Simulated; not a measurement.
# Which site? Al in place of Ga in random wurtzite alloy of AlN and GaN (72 atoms), part 2 of 2

At which site of random wurtzite alloy of AlN and GaN (72 atoms) does Al in place of Ga cost least, and what about the site decides it?

Kohn-Sham DFT, PBE, PAW (set soft_2), plane waves.

The cell: 27 Ga, 36 N and 9 Al. Sampling is at Γ alone, for a cell whose shortest periodic width is 8 Å.

So far. Step 2 (Single point at the start): The r.m.s. force at the start is 0.55 eV/Å. Step 3 (Relaxation): The relaxation converged after 4 steps, 1.53 eV below its start, with a largest force component of 0.034 eV/Å.

**4. Single point at the relaxed geometry**

The electronic structure is read at the final geometry, in a run of its own.

The input, input.yaml:

```yaml
crystal:
  lattice:
    - [9.5094, 0.0, 0.0]
    - [-4.7547, 8.23538, 0.0]
    - [0.0, 0.0, 10.2684]
  atoms:
    - { symbol: Ga, position: [0.00222, 0.00153, 0.00088] }
    - { symbol: "N", position: [0.11094, 0.22317, 0.06693] }
    - { symbol: Al, position: [0.1128, 0.223, 0.25088] }
    - { symbol: "N", position: [0.00636, 0.00366, 0.30721] }
    - { symbol: Ga, position: [0.00153, 0.00184, 0.49858] }
    - { symbol: "N", position: [0.11213, 0.22286, 0.5663] }
    [... 60 atom lines left out ...]
    - { symbol: Ga, position: [0.77917, 0.88872, 0.24945] }
    - { symbol: "N", position: [0.6638, 0.66145, 0.30639] }
    - { symbol: Ga, position: [0.66568, 0.66661, 0.49727] }
    - { symbol: "N", position: [0.77843, 0.88903, 0.55954] }
    - { symbol: Ga, position: [0.77917, 0.88988, 0.74982] }
    - { symbol: "N", position: [0.66582, 0.66653, 0.8117] }
kpoints:
  mp_grid: { grid: [1, 1, 1] }
hamiltonian:
  xc: pbe
scf:
  occupations: { method: fixed }
output:
  forces: true
  stress: true
  populations: true
  dos:
    method: { smearing: { sigma: 0.1 } }
    de: 0.1
    projected: { site_lists: { Al: [Al], Ga: [Ga], "N": ["N"] } }
  eigenvalues: true
  write_density: true
  write_potential: true
  volumetric_format: npy
```

Launch:

```sh
$ dft run input.yaml --threads 4 --pin off --max-ram 8192MiB --backend cpu --events-out ev --progress --plain --runs-dir out
```

Numbers of over 12 decimals in the logs are rounded to 6 here.

The log of the run:

```text
[...]
Crystal: 72 atoms, lattice volume = 804.155 Å³
Basis set: ecut = 420 eV, 15743 PW (Γ), exchange–correlation on 128×128×144 points (8 copies of the dense FFT grid, shifted against one another)
Bands: 351, of which v1, the nominal top of the filled ones, is band 279 counted from 1 (278 counted from 0)
Symmetry: 1 space group operations
[...]
k-points: 1
[...]
SCF iter   1: F=—  HF=-120846.638365 eV  |F-HF|=—  |Δ(HF+E_count)|=         —  Δρ=5.22e-3  dr2=2.03e-1  ethr=1.77e-3  ⟨swp⟩=5.0  Hψ=1100  notcnv=0  defer=69
[...]
SCF iter   8: F=-120846.599885 eV  HF=-120846.599885 eV  |F-HF|=2.52e-8  |Δ(HF+E_count)|=   5.08e-7  Δρ=3.27e-6  dr2=8.81e-8  ethr=1.79e-11  ⟨swp⟩=16.0  Hψ=2934  notcnv=0
SCF 1 converged in 8 iterations: F = -120846.599885 eV  dr2 = 8.81e-8
[...]
SCF converged after 8 iterations
Free energy (F): -120846.599885 eV
[...]
Internal energy: -120846.599885 eV  (E = F + TS)
E sigma→0 (E₀):  -120846.599885 eV
Fermi energy:    9.170394 eV
[...]
--- Forces (eV/Å), atoms counted from 1 ---
  atom   1  Ga     0.00712802     0.02478284     0.01754136
  atom   2  N     -0.02774036    -0.01146164    -0.02094916
  atom   3  Al    -0.00312129     0.00570163    -0.00822546
  atom   4  N     -0.01643850    -0.00606420     0.01421321
  atom   5  Ga     0.00639999     0.01057174    -0.00587829
  atom   6  N      0.00274353    -0.02612416     0.02279198
  atom   7  Al     0.00375955    -0.00642935    -0.00669710
  atom   8  N     -0.01133072     0.00288655    -0.00597055
  atom   9  Ga     0.01795719    -0.00951116    -0.00334643
  atom  10  N     -0.00913885    -0.00010742     0.00505470
  atom  11  Ga     0.00069494    -0.01807086     0.00541881
  atom  12  N      0.01259722    -0.01059945     0.00020077
  atom  13  Ga     0.00710681    -0.00486419    -0.01146665
  atom  14  N      0.00253395     0.02588948     0.00407099
[...]
atom  71  Ga     0.00908809    -0.00089456    -0.02074894
  atom  72  N      0.00016138     0.00157823    -0.00007661
  max |Σ_I F_I| component: 5.21e-5 eV/Å
--- Stress (GPa, compression-positive) ---
        5.641071       0.001478       0.008952
        0.001479       5.650518      -0.002072
        0.008953      -0.002091       4.477008
  P = ⅓ Tr σ = 5.2562 GPa (52.562 kbar)
--- Band table (eV) ---
[...]
--- Löwdin populations: 72 sites ---
  site symbol       q [e]
     0     Ga     12.2210
     1      N      5.8309
     2     Al      1.8641
[...]
71      N      5.7499
  spilling = 0.002840 (of n_electrons = 558.000000)
```

Wall time 12 s (4 threads of Arm Neoverse V2, shared host); peak memory 1.1 GiB; 41 s of CPU time.

Numbers from this run:

```yaml
free_energy: -120846.5999 eV
free_energy_per_atom: -1678.4250 eV/atom
scf_cycles: 8
pressure: 5.256 GPa
r_m_s_force_component: 0.01163 eV/Å
longest_force: 0.0366 eV/Å
fermi_energy: 9.17 eV
spacing_of_highest_filled_and_lowest_empty_level: 2.402 eV
spilling_of_the_projection: 0.00284
```

Löwdin charges by element (they lack the spilled electrons, 0.022 e an atom on average):

| element | coordination | atoms | mean charge (e) | spread | least | most |
| --- | --- | --- | --- | --- | --- | --- |
| Al | all | 9 | 1.14 | 0.0039 | 1.13 | 1.14 |
| Ga | all | 27 | 0.781 | 0.0046 | 0.771 | 0.791 |
| N | all | 36 | -0.826 | 0.061 | -0.968 | -0.750 |

Charge against the make-up of the first shell:

| Ga neighbours of N | atoms | mean charge (e) |
| --- | --- | --- |
| 1 | 1 | -0.968 |
| 2 | 10 | -0.897 |
| 3 | 13 | -0.827 |
| 4 | 12 | -0.754 |

Density of states as counts of states in windows of 1 eV (from the Fermi level), total and the larger projections:

```csv
from (eV),to (eV),total,N p,Ga p,Ga s,N s
-10,-8,0.0,0.0,0.0,0.0,0.0
-8,-7,0.1,0.1,0.0,0.0,0.0
-7,-6,6.4,3.5,0.5,2.0,0.0
-6,-5,44.1,24.6,3.6,10.5,2.5
-5,-4,27.7,16.9,5.8,0.8,0.9
-4,-3,16.5,10.6,1.1,1.5,1.7
-3,-2,33.7,25.9,5.0,0.4,0.2
-2,-1,60.6,49.7,6.9,0.5,0.3
-1,0,25.6,23.1,1.5,0.0,0.0
0,1,1.2,1.2,0.0,0.0,0.0
1,2,0.0,0.0,0.0,0.0,0.0
2,3,2.0,0.0,0.0,0.8,0.9
3,4,0.0,0.0,0.0,0.0,0.0
4,5,20.2,2.4,5.7,3.6,4.8
```

With fixed occupations the program's Fermi level is the highest filled level; weight inside the gap is the broadening of levels at its edges.

Between -16 and -10 eV lie 342 more states.

The levels nearest the highest filled one (over half full), pooled over k-points and spins:

| level less the highest filled one (eV) | occupation |
| --- | --- |
| -0.525 | 2 |
| -0.400 | 2 |
| -0.390 | 2 |
| -0.0185 | 2 |
| -0.0126 | 2 |
| 0 | 2 |
| 2.40 | 0 |
| 4.55 | 0 |
| 4.60 | 0 |
| 4.72 | 0 |
| 4.94 | 0 |
| 4.95 | 0 |

Electrostatic potential energy in the ac plane at fractional y = 0.000, with atoms of Ga and N and Al within 0.2 Å of it. With pseudopotentials it is smooth inside the atoms' cores, unlike the true potential.

Ten even steps from '_' (-38 eV) to '@' (12 eV), each cell a mean:
```
++++**@@@@@@%%**####**##@@@@@@%%++++++++**@@@@@@%%++++
****%%@@@@@@@@%%##**##%%@@@@@@@@##******%%@@@@@@@@##**
##%%@@@@@@@@@@@@##**%%@@@@@@@@@@@@####%%@@@@@@@@@@@@%%
..==%%@@@@@@@@**..__--%%@@@@@@@@##::..==@@@@@@@@@@##::
__..%%@@%%%%@@**____::%%@@%%%%@@++____::%%@@%%%%@@++__
--**%%%%####%%%%**==##@@%%####%%%%==::**%%%%####%%%%==
@@@@@@%%##%%@@@@@@@@@@@@%%##%%@@@@@@@@@@@@%%##%%@@@@@@
@@@@@@@@@@@@@@@@@@@@@@@@@@@@@@@@@@@@@@@@@@@@@@@@@@@@@@
@@@@@@@@@@@@@@@@@@@@@@@@@@@@@@@@@@@@@@@@@@@@@@@@@@@@@@
##%%@@@@@@@@@@@@%%##%%@@@@@@@@@@%%####%%@@@@@@@@@@@@%%
++++##@@@@@@%%**++++++##@@@@@@%%**++++++##@@@@@@%%**++
++++**%%@@@@##++++++++**%%@@@@##++++++++**%%@@@@##++++
++++**@@@@@@%%++++++++**@@@@@@%%++++++++**@@@@@@%%++++
++**%%@@@@@@@@##**++**%%@@@@@@@@##******%%@@@@@@@@##**
##%%@@@@@@@@@@@@%%##%%@@@@@@@@@@@@####%%@@@@@@@@@@@@%%
..==%%@@@@@@@@##::..++@@@@@@@@@@##::..==%%@@@@@@@@%%--
__..##@@%%%%%%++____::%%@@%%%%@@++____::%%@@%%%%@@**__
::++%%%%####%%##--::**%%%%####%%%%==--**%%%%####%%%%==
@@@@@@%%##%%@@@@@@@@@@@@%%##%%@@@@@@@@@@@@%%##%%@@@@@@
@@@@@@@@@@@@@@@@@@@@@@@@@@@@@@@@@@@@@@@@@@@@@@@@@@@@@@
@@@@@@@@@@@@@@@@@@@@@@@@@@@@@@@@@@@@@@@@@@@@@@@@@@@@@@
##%%@@@@@@@@@@%%####%%@@@@@@@@@@%%####%%@@@@@@@@@@%%##
++++##@@@@@@%%********##@@@@@@%%**++++++##@@@@@@%%**++
++++**%%@@@@##**%%%%##**%%@@@@##++++++++**%%@@@@%%++++
```
Columns run along a (9.5 Å; values clipped at the 3rd and 97th percentile), rows up along c (10.3 Å). Atoms in or near the plane, at fractional coordinates: Ga at (0.00, 0.00), N at (0.01, 0.31), Ga at (0.00, 0.50), N at (0.00, 0.81), Al at (0.33, 0.00), N at (0.33, 0.31), Ga at (0.33, 0.50), N at (0.33, 0.82), Ga at (0.67, 0.00), N at (0.67, 0.31), Ga at (0.67, 0.50), N at (0.67, 0.81).

Valence density in the ac plane at fractional y = 0.000, with atoms of Ga and N and Al within 0.2 Å of it. It is the smooth field of the valence electrons, not physical close to the nuclei.

Values in e/Å³, 13 rows by 16 columns, each cell a mean:
```
 7  1  0  0  0  0  0  0  0  1  8  4  0  0  0  3
 1  0  0  0  1  2  1  0  0  0  1  1  0  0  0  1
 3  1  0  0  2  3  1  0  0  1  3  2  1  0  1  2
 1  0  0  0  0  0  0  0  0  0  1  0  0  0  0  0
 0  0  0  0  0  0  0  0  0  0  0  0  0  0  0  0
 2  0  0  0  1  2  1  0  0  0  2  1  0  0  0  1
21  1  0  0  3 26  3  0  0  1 21  9  0  0  0 10
 1  0  0  0  0  1  0  0  0  0  1  1  0  0  0  1
 3  1  0  0  1  3  1  0  0  1  3  2  0  0  0  2
 2  1  0  0  1  2  1  0  0  1  2  1  0  0  0  1
 0  0  0  0  0  0  0  0  0  0  0  0  0  0  0  0
 0  0  0  0  0  0  0  0  0  0  0  0  0  0  0  0
16  1  0  0  0  0  0  0  0  1 15  7  0  0  0  7
```
Columns run along a (9.5 Å), rows up along c (10.3 Å). Atoms in or near the plane, at fractional coordinates: Ga at (0.00, 0.00), N at (0.01, 0.31), Ga at (0.00, 0.50), N at (0.00, 0.81), Al at (0.33, 0.00), N at (0.33, 0.31), Ga at (0.33, 0.50), N at (0.33, 0.82), Ga at (0.67, 0.00), N at (0.67, 0.31), Ga at (0.67, 0.50), N at (0.67, 0.81).

The highest filled and lowest empty levels differ by 2.40 eV at Γ alone; the mesh holds the band edges only if they fold onto it, so the gap at this level can be narrower or closed, while semilocal functionals tend to narrow gaps against experiment. Mean Löwdin charges: Al +1.14, Ga +0.78, N -0.83 e. The charge on N changes by +0.072 e for each Ga neighbour that takes the place of another kind, on average.

**5. Al on a site of Ga, site Ga69**

The site has 4 bonded neighbours (N4) at 1.95 Å on average, by cutoffs that count no bonds between two metal atoms or like ions. The change is made in the relaxed cell and the atoms are relaxed again, with spin allowed.

The input, input.yaml:

```yaml
crystal:
  lattice:
    - [9.5094, 0.0, 0.0]
    - [-4.7547, 8.23538, 0.0]
    - [0.0, 0.0, 10.2684]
  atoms:
    [... atom lines 1 to 65 left out ...]
    - { symbol: "N", position: [0.77826, 0.88976, 0.06008] }
    - { symbol: Ga, position: [0.77917, 0.88872, 0.24945] }
    - { symbol: "N", position: [0.6638, 0.66145, 0.30639], spin: 0.6 }
    - { symbol: Al, position: [0.66568, 0.66661, 0.49727], spin: 0.6 }
    - { symbol: "N", position: [0.77843, 0.88903, 0.55954], spin: 0.6 }
    - { symbol: Ga, position: [0.77917, 0.88988, 0.74982] }
    - { symbol: "N", position: [0.66582, 0.66653, 0.8117] }
magnetization:
  spin_polarized: true
kpoints:
  mp_grid: { grid: [1, 1, 1] }
hamiltonian:
  xc: pbe
scf:
  occupations: { method: fermi_dirac, width: 0.025 }
  lower_state_search: "off"
output:
  forces: true
  eigenvalues: true
relax:
  f_tol: 0.05
  max_steps: 90
```

The log of the run:

```text
[...]
Crystal: 72 atoms, lattice volume = 804.155 Å³
Basis set: ecut = 420 eV, 15743 PW (Γ), exchange–correlation on 128×128×144 points (8 copies of the dense FFT grid, shifted against one another)
Bands: 348, of which v1, the nominal top of the filled ones, is band 274 counted from 1 (273 counted from 0)
Symmetry: 1 space group operations
[...]
k-points: 1
[...]
Starting moments: Σ|m| = 3 μB on 5 of 72 sites
[...]
SCF iter   1: F=—  HF=-117634.861642 eV  |F-HF|=—  |Δ(HF+E_count)|=         —  Δρ=6.16e-2 (↑5.73e-2 ↓6.16e-2)  dr2=1.12e2  dr2_m=6.64e-1  M=0.000 μB ∫|m|=0.590 μB  β_m=0.30  ethr=3.10e-3  ⟨swp⟩=6.0  Hψ=2618  notcnv=0
[...]
spin=Collinear: Resta preconditioning applied to the charge; magnetization (m = ρ↑ − ρ↓) channel mixes plain (no charge-response kernel on spin).
SCF iter   2: F=—  HF=-117611.328256 eV  |F-HF|=—  |Δ(HF+E_count)|=    2.35e1  Δρ=3.46e-2 (↑3.24e-2 ↓3.46e-2)  dr2=3.28e1  dr2_m=3.54e-1  M=0.000 μB ∫|m|=0.465 μB  β_m=0.30  ethr=3.10e-3  ⟨swp⟩=2.0  Hψ=1308  notcnv=0  defer=140
[...]
SCF iter   7: F=—  HF=-117602.923703 eV  |F-HF|=—  |Δ(HF+E_count)|=   1.16e-2  Δρ=1.63e-3 (↑1.62e-3 ↓1.63e-3)  dr2=1.09e-3  dr2_m=1.92e-2  M=0.000 μB ∫|m|=0.143 μB  β_m=0.30  ethr=6.17e-7  ⟨swp⟩=2.0  Hψ=1242  notcnv=0  defer=140
[...]
spin-set hold released at iteration 7 (site moments contracting): the magnetisation degrees of freedom join the quasi-Newton model from the next iteration; the mixer history was flushed
SCF iter   8: F=—  HF=-117602.929672 eV  |F-HF|=—  |Δ(HF+E_count)|=   5.97e-3  Δρ=1.24e-3 (↑1.23e-3 ↓1.24e-3)  dr2=6.25e-4  dr2_m=1.11e-2  M=0.000 μB ∫|m|=0.114 μB  β_m=0.65  ethr=1.99e-7  ⟨swp⟩=2.0  Hψ=1075  notcnv=0  defer=140
[...]
SCF iter  11: F=-117602.937989 eV  HF=-117602.937992 eV  |F-HF|=2.78e-6  |Δ(HF+E_count)|=   5.57e-6  Δρ=1.28e-5 (↑1.28e-5 ↓1.08e-5)  dr2=2.89e-6  dr2_m=2.25e-7  M=0.000 μB ∫|m|=0.001 μB  ethr=2.51e-9  ⟨swp⟩=2.0  Hψ=2194  notcnv=0
WARN: the starting moments were not kept: the SCF closed with an absolute magnetisation of 1.1e-3 μB, where they sum to 3 μB in size (5 sites). That is at most 0.1 of that sum. Measured as dr2_m measures the in/out step, that magnetisation stands 7.1e-8 eV from none, [...]
SCF 1 converged in 11 iterations: F = -117602.937989 eV  dr2 = 2.89e-6
[...]
relax step   1: F+E_penalty+E_count = -117602.93798937 eV  Δ(F+E_penalty+E_count) = +0.000e0 eV  max|allowed force component| = 1.001e0 eV/Å  Δτ_max = 0.0000 Å  (11 SCF iters, dr2 threshold 6.25e-5 eV, accepted)
[...]
relax step   2: F+E_penalty+E_count = -117603.02824326 eV  Δ(F+E_penalty+E_count) = -9.025e-2 eV  max|allowed force component| = 4.911e-1 eV/Å  Δτ_max = 0.0379 Å  (5 SCF iters, dr2 threshold 6.26e-5 eV, accepted)
[...]
relax step   3: F+E_penalty+E_count = -117603.05319637 eV  Δ(F+E_penalty+E_count) = -2.495e-2 eV  max|allowed force component| = 1.328e-2 eV/Å  Δτ_max = 0.0278 Å  (5 SCF iters, dr2 threshold 1.51e-5 eV, accepted)
[...]
relax step   4: F+E_penalty+E_count = -117603.05319854 eV  Δ(F+E_penalty+E_count) = -2.171e-6 eV  max|allowed force component| = 1.344e-2 eV/Å  Δτ_max = 0.0000 Å  (4 SCF iters, accepted)
SCF converged after 4 iterations
Magnetization: 0.0000 μB (274.0000 up, 274.0000 down)
Absolute magnetization: 0.0000 μB (∫|ρ↑−ρ↓|, with the PAW one-centre terms)
[...]
Per-site moments (μB) at R_I (Å): [(-2.6263218163431635e-9, 0.801601), (5.250272868914034e-9, 0.779707), (-4.590018357013507e-10, 0.779707), (-9.516483372425398e-10, 0.781961), (9.963165245168524e-9, 0.800676), [...]
Free energy (F): -117603.053199 eV
[...]
Internal energy: -117603.053199 eV  (E = F + TS)
E sigma→0 (E₀):  -117603.053199 eV
Fermi energy:    10.295749 eV
[...]
--- Forces (eV/Å), atoms counted from 1 ---
  atom   1  Ga    -0.00293487    -0.00100254    -0.00245342
  atom   2  N      0.00017652    -0.00053219     0.00020643
  atom   3  Al     0.00250017    -0.00053910     0.00387768
  atom   4  N      0.00144134    -0.00095512    -0.00404428
  atom   5  Ga     0.00251213    -0.00035284     0.00167293
  atom   6  N     -0.00053374     0.00000032    -0.00052112
  atom   7  Al    -0.00008299     0.00088493    -0.00274915
  atom   8  N     -0.00099777    -0.00116971     0.00066119
  atom   9  Ga    -0.00024859    -0.00142992    -0.00578744
  atom  10  N     -0.00010733     0.00062530    -0.00046282
  atom  11  Ga     0.00068437     0.00460271     0.00287372
  atom  12  N      0.00026996    -0.00057720    -0.00079582
  atom  13  Ga    -0.00027386    -0.00040211     0.00238352
  atom  14  N     -0.00111852     0.00045099    -0.00271672
[...]
atom  71  Ga     0.00005967    -0.00040989    -0.00131196
  atom  72  N     -0.00078459    -0.00032737     0.01198725
  max |Σ_I F_I| component: 1.37e-4 eV/Å
--- Band table (eV) ---
[...]
--- Relaxed structure (4 steps of the walk, 4 accepted, 0 SCFs on fresh bases) ---
  F+E_penalty+E_count = -117603.05319854 eV   max|allowed force component| = 1.344e-2 eV/Å
  atoms:
    - { symbol: Ga, position: [0.00189864, 0.00142109, 0.000973492] }
    - { symbol: N, position: [0.110847, 0.223151, 0.066606] }
    - { symbol: Al, position: [0.112761, 0.222928, 0.250676] }
    - { symbol: N, position: [0.0063162, 0.0036521, 0.307278] }
[...]
- { symbol: N, position: [0.665893, 0.666538, 0.811665] }
```

Wall time 65 s (4 threads); peak memory 1.8 GiB.

The program notes that starting moments were not kept.

The relaxation converged after 4 steps, 0.115 eV below its start, with a largest force component of 0.013 eV/Å.

The surroundings of the Al atom, after relaxation, nearest first, numbered as they follow in the input and with coordinates relative to it.

```
atom      x      y      z  distance (Å)  bonds
Al69   0.00   0.00   0.00          0.00      4
 N70   0.01   1.79   0.61          1.89      4
 N62   1.55  -0.89   0.61          1.89      4
 N38  -1.58  -0.87   0.59          1.89      4
 N68   0.01  -0.04  -1.90          1.90      4
Al35  -1.57  -0.92  -2.51          3.10      4
Al59   1.58  -0.91  -2.53          3.12      4
Ga67   0.02   1.82  -2.54          3.13      4
Ga39  -1.59  -0.92   2.56          3.15      4
Ga71   0.02   1.84   2.57          3.16      4
```

The column of bonds counts only the pairs N-Ga within 2.38 Å, N-Al within 2.33 Å; other neighbours, such as metal atoms beside each other in a compound, aren't counted, and periodic images can show an atom twice.

The largest move is 0.07 Å, by N68.

**6. Al on a site of Ga, site Ga71**

The site has 4 bonded neighbours (N4) at 1.95 Å on average. 

Input and log are left out; they have the form of those shown for this kind of step.

Run time: 62 s. Hardware: 4 threads of Arm Neoverse V2, shared host; peak memory 1.8 GiB.

The relaxation converged after 4 steps, 0.112 eV below its start, with a largest force component of 0.015 eV/Å.

**7. Al on a site of Ga, site Ga49**

The site has 4 bonded neighbours (N4) at 1.94 Å on average. 

Input and log are left out; they have the form of those shown for this kind of step.

The job ended after 64 s (4 threads of Arm Neoverse V2, shared host; peak memory 1.8 GiB; 3.9 min of CPU time).

The relaxation converged after 4 steps, 0.111 eV below its start, with a largest force component of 0.015 eV/Å.

The surroundings of the Al atom, after relaxation, nearest first, numbered as they follow in the input and with coordinates relative to it.

```csv
atom,x,y,z,distance (Å),bonds
Al49,0.00,0.00,0.00,0.00,4
N50,0.02,1.79,0.59,1.89,4
N66,1.56,-0.89,0.59,1.89,4
N42,-1.57,-0.87,0.58,1.89,4
N56,0.00,0.00,-1.89,1.89,4
Ga43,-1.58,-0.92,2.55,3.14,4
Ga51,0.01,1.84,2.55,3.14,4
Ga47,-1.59,-0.91,-2.56,3.15,4
Ga67,1.61,-0.92,2.55,3.15,4
Ga55,0.02,1.83,-2.56,3.15,4
```

The column of bonds counts only the pairs N-Ga within 2.38 Å, N-Al within 2.33 Å; other neighbours, such as metal atoms beside each other in a compound, aren't counted, and periodic images can show an atom twice.

The largest move is 0.06 Å, by N56.

**8. Al on a site of Ga, site Ga33**

The site has 4 bonded neighbours (N4) at 1.96 Å on average. 

Input and log are left out; they have the form of those shown for this kind of step.

Elapsed: 64 s, on 4 threads of Arm Neoverse V2, shared host; peak memory 1.8 GiB.

The relaxation converged after 4 steps, 0.112 eV below its start, with a largest force component of 0.019 eV/Å.

**9. Al on a site of Ga, site Ga61**

The site has 4 bonded neighbours (N4) at 1.95 Å on average. 

Input and log are left out; they have the form of those shown for this kind of step.

Wall time 65 s (4 threads of Arm Neoverse V2, shared host); peak memory 1.8 GiB.

The relaxation converged after 4 steps, 0.114 eV below its start, with a largest force component of 0.014 eV/Å.

The surroundings of the Al atom, after relaxation, nearest first, numbered as they follow in the input and with coordinates relative to it.

| atom | x | y | z | distance (Å) | bonds |
| --- | --- | --- | --- | --- | --- |
| Al61 | 0.00 | 0.00 | 0.00 | 0.00 | 4 |
| N62 | 0.01 | 1.78 | 0.61 | 1.89 | 4 |
| N54 | 1.55 | -0.89 | 0.61 | 1.89 | 4 |
| N30 | -1.54 | -0.89 | 0.62 | 1.89 | 4 |
| N60 | -0.04 | 0.02 | -1.91 | 1.91 | 4 |
| Al59 | 0.00 | 1.82 | -2.53 | 3.12 | 4 |
| Ga51 | 1.59 | -0.90 | -2.54 | 3.13 | 4 |
| Al27 | -1.59 | -0.91 | -2.54 | 3.13 | 4 |
| Ga63 | 0.01 | 1.83 | 2.57 | 3.15 | 4 |
| Ga55 | 1.60 | -0.90 | 2.57 | 3.16 | 4 |

The column of bonds counts only the pairs N-Ga within 2.38 Å, N-Al within 2.33 Å; other neighbours, such as metal atoms beside each other in a compound, aren't counted, and periodic images can show an atom twice.

The largest move is 0.06 Å, by N60.

**10. The sites compared**

All these cells hold the same atoms, so their energies can be compared with no chemical potential.

| site | neighbours | mean distance (Å) | atoms within 6 Å | energy over the best site (eV) | before relaxation (eV) | gain on relaxing (eV) |
| --- | --- | --- | --- | --- | --- | --- |
| Ga49 | N4 | 1.94 | 76 | 0.00 | 0.00 | 0.11 |
| Ga61 | N4 | 1.95 | 79 | 0.00 | 0.00 | 0.11 |
| Ga69 | N4 | 1.95 | 78 | 0.00 | 0.01 | 0.12 |
| Ga71 | N4 | 1.95 | 76 | 0.01 | 0.02 | 0.11 |
| Ga33 | N4 | 1.96 | 81 | 0.02 | 0.02 | 0.11 |

Neighbours are those of the relaxed host within 2.38 Å (N-Ga); other pairs aren't counted.

**11. Findings**

The cheapest site is Ga49 (4 neighbours, N4); the dearest, Ga33 (4 neighbours, N4), costs 0.017 eV more, a spread under the thermal energy at room temperature. Relaxation gains 0.11 to 0.12 eV and leaves the best site the same.

Caveats: Defects are neutral and interact with their images. The reference ran with fixed occupations, but 5 of the 5 defect cells with fermi-dirac smearing of 0.025 eV, spin polarised. In the spin-polarised runs the search for a state of lower energy was switched off. Only 5 of the 27 Ga sites were tried; unless symmetry makes the others alike to these, a cheaper one may exist. The host structure and its lattice constant were typed by rule, without a check against the phase diagram. The pressure of 5.3 GPa means that a free cell would grow at this level.

The DFT runs together took 6 min of wall time.

[Logs are printed without paths, hosts, clocks, repeated set-up lines and the standing remarks that a program may print on its own settings, such as how far it seeks lower states.]

[Hosts, paths, dates, database ids (printed as entryN), source tags and the programs' standing remarks are cut or masked in the printed files.]
